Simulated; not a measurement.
# Calculated records

**Stretching the linear Mo chain**

The cell holds 1 atom: 1 Mo. Cell: a = 7.500 Å, b = 7.500 Å, c = 2.183 Å, α = 90.0°, β = 90.0°, γ = 90.0°. Vacuum lies along a and b. The structure's axis is c.

```xyz
1
Lattice="7.5000 0.0000 0.0000 0.0000 7.5000 0.0000 0.0000 0.0000 2.1830" Properties=species:S:1:pos:R:3
Mo    3.7500    3.7500    0.0000
```

```
method                           : DFT PBEsol, plane waves, PAW; relaxation of a chain's period (and 2 further levels or steps)
program                          : unnamed code
settings of one run              : cutoff 420 eV, 1×1×28 k-mesh, Fermi-Dirac occupations, smearing width 0.05 eV, collinear spin, starting moments 3 μB
cost                             : 11 runs, 4.4 min in all on 4 threads of Arm Neoverse V2, shared host (the runs of this entry)
notes                            : Values taken over the cell’s volume include its vacuum. The program’s warnings: seeded moment not kept. No search over magnetic orders was made; another may lie lower. For the perfect chain only parallel moments were started; its antiparallel and spiral orders were not tested. The lead’s cell of one atom keeps the chain straight and evenly spaced; a zigzag or dimerised form may lie lower.
relaxed cell length              : 2.183 Å
conductance at period × 0.88     : 6.00 G₀
conductance at period × 1.0      : 6.00 G₀
conductance at period × 1.13     : 4.87 G₀
conductance at period × 1.3      : 3.49 G₀
absolute moment at period × 0.88 : 0 μB
absolute moment at period × 1.0  : 0 μB
absolute moment at period × 1.3  : 3.91 μB
```

In these runs no moment survives at the shortest period, and one is present from a factor of 1.13 on: longer bonds narrow the bands, which favours exchange splitting. The conductance goes from 6.00 G₀ at the shortest period to 3.49 G₀ at the longest, while the magnetic state changes too.

[Logs are printed without paths, hosts, clocks, repeated set-up lines and the standing remarks that a program may print on its own settings, such as how far it seeks lower states.]

[Hosts, paths, dates, database ids (printed as entryN), source tags and the programs' standing remarks are cut or masked in the printed files.]
